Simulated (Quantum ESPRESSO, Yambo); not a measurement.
## HfS2 (1T monolayer): changed settings of a GW run in Yambo

Aim: change inputs of a GW run on HfS2 (1T monolayer) and see what moves.

Program: Yambo 5.3.0. Level of theory: PBE and many-body steps on it, plane waves. Results are calculated unless marked as measured.

**1. Set-up**

The cell holds 3 atoms: 1 Hf and 2 S. Cell: a = 3.650 Å, b = 3.650 Å, c = 16.000 Å, α = 90.0°, β = 90.0°, γ = 120.0°. Vacuum lies along c.

As a file:

```xyz
3
Lattice="3.6503 0.0000 0.0000 -1.8252 3.1613 0.0000 0.0000 0.0000 16.0000" Properties=species:S:1:pos:R:3
Hf    0.0000    0.0000    8.0000
S     0.0000    2.1075    9.4452
S     1.8252    1.0538    6.5548
```

The structure was relaxed with PBE. The runs that relaxed it are not among those shown. Spin-orbit coupling is left out unless a step names it.

**2. Base**

This step: Yambo 5.3.0; G0W0 on PBE, plane waves, norm-conserving pseudopotentials.

Now the one-shot GW correction: screening in the RPA, then the self-energy of the levels asked for.

Contents of gw2.in:

```
HF_and_locXC
gw0
dyson
ppa
em1d
rim_cut
rim_w
RandQpts= 3000000
RandGvec= 100 RL
CUTGeo= "slab z"
RandGvecW= 9 RL
EXXRLvcs= 50 Ry
VXCRLvcs= 200 Ry
Chimod= "HARTREE"
% BndsRnXp
 1 | 178 |
%
NGsBlkXp= 10.5 Ry
% LongDrXp
 1 | 1 | 0 |
%
% GbndRnge
 1 | 178 |
%
DysSolver= "n"
ExtendOut
PPAPntXp= 27.21138 eV
% QPkrange
 1 | 1 | 11 | 14 |
 4 | 4 | 11 | 14 |
%
```

Started as:

```
$ OMP_NUM_THREADS=1 mpirun -n 8 yambo -F gw2.in -J gw2 -C gw2 > gw2.log
```

The log of the run:

```text
 Yambo, version 5.3.0

 [02] CORE Variables Setup
 =========================

  [... cell, symmetries and grids as in the set-up ...]

  [02.05] Energies & Occupations
  ==============================

  [X] === General ===
  [X] Electronic Temperature                        :  0.000000  0.000000 [eV K]
  [X] Bosonic    Temperature                        :  0.000000  0.000000 [eV K]
  [X] Finite Temperature mode                       : no
  [X] El. density                                   :  0.12998E+24 [cm-3]
  [X] Fermi Level                                   : -1.496327 [eV]

  [X] === Gaps and Widths ===
  [X] Conduction Band Min                           :  1.332934 [eV]
  [X] Valence Band Max                              :  0.000000 [eV]
  [X] Filled Bands                                  :  12
  [X] Empty Bands                                   :    13   369
  [X] Direct Gap                                    :  2.101190 [eV]
  [X] Direct Gap localized at k                     :  1
  [X] Indirect Gap                                  :  1.332934 [eV]
  [X] Indirect Gap between kpts                     :   1   4
  [X] Last valence band width                       :  1.727532 [eV]
  [X] 1st conduction band width                     :  1.477326 [eV]

 [03] Transferred momenta grid and indexing
 ==========================================

 IBZ Q-points                                      :   7
 BZ  Q-points                                      :   36

 K/Q-points units:
 rlu = crystal or reduced units; cc = cartesian coordinates; iku = interal k-units

 Q [1]          [rlu]:  0.000000  0.000000  0.000000
 Q [2]          [rlu]:  0.92093E-17  0.16667       0.0000
 Q [3]          [rlu]:  0.18419E-16  0.33333       0.0000
 Q [4]          [rlu]: -0.27628E-16 -0.50000       0.0000
 Q [5]          [rlu]:  0.166667  0.166667  0.000000
 Q [6]          [rlu]:  0.166667  0.333333  0.000000
 Q [7]          [rlu]:  0.333333  0.333333  0.000000

 [04] Coloumb potential Random Integration (RIM)
 ===============================================

 Performing RIM of v_slab

  [04.01] RIM initialization
  ==========================

  * Diagonal components only detected *

  8 x (sBL volume)        :  0.044240 [a.u.]
  sBZ random points       :  3000000
  Points outside the sBZ  :  24000829
  RL volume               :  0.199079 [a.u.]
  Integrated volume       :  0.199072 [a.u.]

  [04.02] RIM integrals
  =====================

  Gamma point sphere radius             :  0.041160 [a.u.]
  Points outside the sphere             :  2398884
  [Int_sBZ(q=0) 1/q^2]*(Vol_sBZ)^(-1/3) =:  7.559467
                                 should be <:  7.795600

  Summary of Coulomb integrals for non-metallic bands |Q|[au] RIM/Bare

  Q [1] 0.100000E-4 0.969710 * Q [2] 0.175293 1.032737
  Q [5] 0.303617 1.033899 * Q [3] 0.350587 1.028995
  Q [6] 0.463782 1.019143 * Q [4] 0.525880 1.015250
  Q [7] 0.607234 1.011641
  Non-periodic chartesian directions : none
  Optical renormalization            :  30.23562 [au]
  Polarizability dimension           : length

 [05] Coloumb potential CutOffslab
 =================================

 Cut directionsZ
 Slab Cutoff:Z
 Symmetry test passed : yes

 [WARNING] [Xp] User bands 1-178 break level degeneracy

 [06] Dipoles
 ============

  [06.01] Setup: observables and procedures
  =========================================

  [WARNING] [x,Vnl] slows the Dipoles computation. To neglect it rename the ns.kb_pp file

 [07] Dynamic Dielectric Matrix (PPA)
 ====================================

 [SLK-Inversion]  Pools        :  2
 [SLK-Inversion]  BLACS grid   :  2  2

 [WR./gw2//ndb.pp]---------------------------------------------------------------
  Brillouin Zone Q/K grids (IBZ/BZ)                :    7   36    7   36
  RL vectors                                       :   9439 [WF]
  Coulomb cutoff potential                         : slab z
  Electronic Temperature                           :  0.000000 [K]
  Bosonic    Temperature                           :  0.000000 [K]
[...]
RL vectors in the sum                            :   9439
  [r,Vnl] included                                 : yes
  Field direction                                  :  0.707107E-5  0.707107E-5   0.00000
  BZ energy Double Grid                            : no
  BZ energy DbGd points                            : 0
  BZ Q point size factor                           : -1.000000
  X Optical Averaged directions                    : none

 [08] Local Exchange-Correlation + Non-Local Fock
 ================================================

 [VXC] Plane waves :   59441
 [EXS] Plane waves :   7467

 QP @ state[ 1 ] K range:  1  1
 QP @ state[ 1 ] b range:  11  14
 QP @ state[ 2 ] K range:   4   4
 QP @ state[ 2 ] b range:  11  14

 [xc] Functional : Perdew, Burke & Ernzerhof(X)+Perdew, Burke & Ernzerhof(C)
 [xc] LIBXC used to calculate xc functional
  PP Number of Atomic Species                      :  2
  NLCC RL compoments                               :   59441
  PP Number of Atomic Species                      :  2
  NLCC RL compoments                               :   59441

 [xc] E_xc :  -10.51400 [Ha]
      E_xc :  -21.02800 [Ry]

  Local XC kind (lXC) : Perdew, Burke & Ernzerhof(X)+Perdew, Burke & Ernzerhof(C)
  Non-Local XC kind (nlXC) : Hartree-Fock

  Corrections @ K [1] :  [eV]
 <11|nlXC|11> = -16.01744  0.19564E-17 <11|lXC|11> = -13.59103  0.70806E-16
 <12|nlXC|12> = -16.01744  0.34821E-17 <12|lXC|12> = -13.59103 -0.94408E-16
 <13|nlXC|13> = -7.920624 -0.24395E-17 <13|lXC|13> = -13.30903  0.68717E-33
 <14|nlXC|14> = -7.920612 -0.17915E-17 <14|lXC|14> = -13.30903  0.75527E-15

  Corrections @ K [4] :  [eV]
 <11|nlXC|11> = -15.81068 -0.17136E-16 <11|lXC|11> = -12.60745  0.94408E-16
 <12|nlXC|12> = -16.18620 -0.43198E-17 <12|lXC|12> = -13.17997  0.47204E-16
 <13|nlXC|13> = -7.897412  0.19633E-18 <13|lXC|13> = -12.36546  0.14161E-15
 <14|nlXC|14> = -7.929120  0.52976E-19 <14|lXC|14> = -14.59204  0.23602E-16

 [09] Dyson equation: Newton solver
 ==================================

  [09.01] RIM-W interpolation
  ===========================

  [WARNING] RIM-W works only for 2D semiconductors with slab cutoff
  Found compatible q grid: 2D
  q_min[ 1 ]:  0.16667      0.54922E-11   0.0000     [rlu]
   0.166667  0.083333  0.000000 [iku]
  q_min[ 2 ]:  0.93501E-11  0.16667       0.0000     [rlu]
   0.19894E-10  0.16667       0.0000     [iku]
  G-vectors :   9
  G-vectors loaded:   63
  Number of interpolated frequencies:  2

  Evaluating coefficients q = 0
  Evaluating coefficients q = 0

  [09.02] RIM-W integrals
  =======================

  8 x (sBL volume)        :  0.044240 [a.u.]
  sBZ random points       :  3000000
  Points outside the sBZ  :  24000829
  RL volume               :  0.199079 [a.u.]
  Integrated volume       :  0.199072 [a.u.]

  [09.03] RIM integrals
  =====================

  Comparison between head Wc = W - v averages: < Wc > [au] RIM-W/RIM

   < -Wc [Q = 1] > 0.316722E-1 0.367833E-4 * < -Wc [Q = 2] > 0.004668 0.004483
   < -Wc [Q = 3] > 0.841157E-3 0.824364E-3 * < -Wc [Q = 4] > 0.288962E-3 0.285991E-3
   < -Wc [Q = 5] > 0.001224 0.001194 * < -Wc [Q = 6] > 0.405580E-3 0.400883E-3
   < -Wc [Q = 7] > 0.196062E-3 0.194710E-3

  Comparison between head Wc = W - v averages: < Wc > [au] RIM-W/RIM

   < -Wc [G = 1,G`=0] > 0.316722E-1 0.367833E-4 * < -Wc [G = 2,G`=0] >-0.002128 0.000000
   < -Wc [G = 3,G`=0] >-0.002128 0.000000 * < -Wc [G = 4,G`=0] > 0.506618E-4  0.00000
   < -Wc [G = 5,G`=0] > 0.506420E-4  0.00000 * < -Wc [G = 6,G`=0] > 0.114696E-3  0.00000
   < -Wc [G = 7,G`=0] > 0.114731E-3  0.00000 * < -Wc [G = 8,G`=0] >-0.331331E-4  0.00000
   < -Wc [G = 9,G`=0] >-0.331393E-4  0.00000

 [10] G0W0 (W PPA)
 =================

 [  GW  ] Bands range     :    1  178
 [GW/PPA] G damping       :  0.100000 [eV]

 QP @ state[ 1 ] K range:  1  1
 QP @ state[ 1 ] b range:  11  14
 QP @ state[ 2 ] K range:   4   4
 QP @ state[ 2 ] b range:  11  14

  Sc/G bands                                       :    1  178
  Sc/G damping                                     :  0.100000 ev
  Sc bands terminator                              : no
  Sx RL components                                 :   7467

  QP @ state[ 1 ] K range                          :  1  1
  QP @ state[ 1 ] b range                          :  11  14
  QP @ state[ 2 ] K range                          :   4   4
  QP @ state[ 2 ] b range                          :  11  14
  GF energies kind                                 : Perdew, Burke & Ernzerhof(X)+Perdew, Burke & Ernzerhof(C)
  GF WF`s kind                                     : Perdew, Burke & Ernzerhof(X)+Perdew, Burke & Ernzerhof(C)
  Xs energies kind                                 : Perdew, Burke & Ernzerhof(X)+Perdew, Burke & Ernzerhof(C)
  Xs WF`s kind                                     : Perdew, Burke & Ernzerhof(X)+Perdew, Burke & Ernzerhof(C)

 [14] Game Over & Game summary
```

It took 5.1 min on 8 MPI ranks of Arm Neoverse V1, shared host; peak memory 4.2 GiB; 41 min of CPU time.

Numbers from this step:

| Property | Result |
| --- | --- |
| G0W0 gap on the points computed | 2.970 eV |
| starting gap on the mesh | 1.333 eV |
| k of the valence top | 0, 0, 0 |
| k of the conduction bottom | 0, -0.5, 0 |
| least direct G0W0 gap on the computed points | 3.969 eV |
| Z at the valence top | 0.7562 |
| Z at the conduction bottom | 0.7718 |

The gap on the mesh goes from 1.33 eV to 2.97 eV, a correction of +1.64 eV.

**3. Exchange cutoff**

gw6.in, as its differences from gw2.in of step 2:

```diff
@@ -11,3 +11,3 @@
 RandGvecW= 9 RL
-EXXRLvcs= 50 Ry
+EXXRLvcs= 100 Ry
 VXCRLvcs= 200 Ry
```

Started as:

```
$ OMP_NUM_THREADS=1 mpirun -n 8 yambo -F gw6.in -J gw6,gw2_W -C gw6 > gw6.log
```

The log of the run:

```text
 Yambo, version 5.3.0

 [02] CORE Variables Setup
 =========================

  [... cell, symmetries and grids as in the set-up ...]

  [02.05] Energies & Occupations
  ==============================

  [X] === General ===
  [X] Electronic Temperature                        :  0.000000  0.000000 [eV K]
  [X] Bosonic    Temperature                        :  0.000000  0.000000 [eV K]
  [X] Finite Temperature mode                       : no
  [X] El. density                                   :  0.12998E+24 [cm-3]
  [X] Fermi Level                                   : -1.496327 [eV]

  [X] === Gaps and Widths ===
  [X] Conduction Band Min                           :  1.332934 [eV]
  [X] Valence Band Max                              :  0.000000 [eV]
  [X] Filled Bands                                  :  12
  [X] Empty Bands                                   :    13   369
  [X] Direct Gap                                    :  2.101190 [eV]
  [X] Direct Gap localized at k                     :  1
  [X] Indirect Gap                                  :  1.332934 [eV]
  [X] Indirect Gap between kpts                     :   1   4
  [X] Last valence band width                       :  1.727532 [eV]
  [X] 1st conduction band width                     :  1.477326 [eV]

 [03] Transferred momenta grid and indexing
 ==========================================

 IBZ Q-points                                      :   7
 BZ  Q-points                                      :   36

 K/Q-points units:
 rlu = crystal or reduced units; cc = cartesian coordinates; iku = interal k-units

 Q [1]          [rlu]:  0.000000  0.000000  0.000000
 Q [2]          [rlu]:  0.92093E-17  0.16667       0.0000
 Q [3]          [rlu]:  0.18419E-16  0.33333       0.0000
 Q [4]          [rlu]: -0.27628E-16 -0.50000       0.0000
 Q [5]          [rlu]:  0.166667  0.166667  0.000000
 Q [6]          [rlu]:  0.166667  0.333333  0.000000
 Q [7]          [rlu]:  0.333333  0.333333  0.000000

 [04] Coloumb potential Random Integration (RIM)
 ===============================================

 Summary of Coulomb integrals for non-metallic bands |Q|[au] RIM/Bare

 Q [1] 0.100000E-4 0.969710 * Q [2] 0.175293 1.032737
 Q [5] 0.303617 1.033899 * Q [3] 0.350587 1.028995
 Q [6] 0.463782 1.019143 * Q [4] 0.525880 1.015250
 Q [7] 0.607234 1.011641
 Non-periodic chartesian directions : none
 Optical renormalization            :  30.23562 [au]
 Polarizability dimension           : length

 [05] Coloumb potential CutOff slab z
 ====================================

 [WARNING] [Xp] User bands 1-178 break level degeneracy

 [06] Dipoles
 ============

  [06.01] Setup: observables and procedures
  =========================================

 [07] Dynamic Dielectric Matrix (PPA)
 ====================================

  Sc/G bands                                       :    1  178
  Sc/G damping                                     :  0.100000 ev
  Sc bands terminator                              : no
  Sx RL components                                 :  20905

  QP @ state[ 1 ] K range                          :  1  1
  QP @ state[ 1 ] b range                          :  11  14
  QP @ state[ 2 ] K range                          :   4   4
  QP @ state[ 2 ] b range                          :  11  14
  GF energies kind                                 : Perdew, Burke & Ernzerhof(X)+Perdew, Burke & Ernzerhof(C)
  GF WF`s kind                                     : Perdew, Burke & Ernzerhof(X)+Perdew, Burke & Ernzerhof(C)
  Xs energies kind                                 : Perdew, Burke & Ernzerhof(X)+Perdew, Burke & Ernzerhof(C)
  Xs WF`s kind                                     : Perdew, Burke & Ernzerhof(X)+Perdew, Burke & Ernzerhof(C)

 [14] Game Over & Game summary
```

Run time: 2 min. Hardware: 8 MPI ranks; peak memory 4 GiB.

This step gave:

```yaml
g0w0_gap_on_the_points_computed: 2.970 eV
starting_gap_on_the_mesh: 1.333 eV
k_of_the_valence_top: 0, 0, 0
k_of_the_conduction_bottom: 0, -0.5, 0
least_direct_g0w0_gap_on_the_computed_points: 3.969 eV
z_at_the_valence_top: 0.7562
z_at_the_conduction_bottom: 0.7718
```

(Part 1 of 2 ends here.)

[Paths, hosts, dates, memory and timing lines, banners, echoed tables and standing remarks are left out of the program output.]

[Logs are printed without paths, hosts, clocks, repeated set-up lines and the standing remarks that a program may print on its own settings, such as how far it seeks lower states.]

[Runs of the session that timed out or met a known fault of the program may be left out.]

[Hosts, paths, dates, database ids (printed as entryN), source tags and the programs' standing remarks are cut or masked in the printed files.]

[This study's Quantum ESPRESSO runs used version 7.5.]
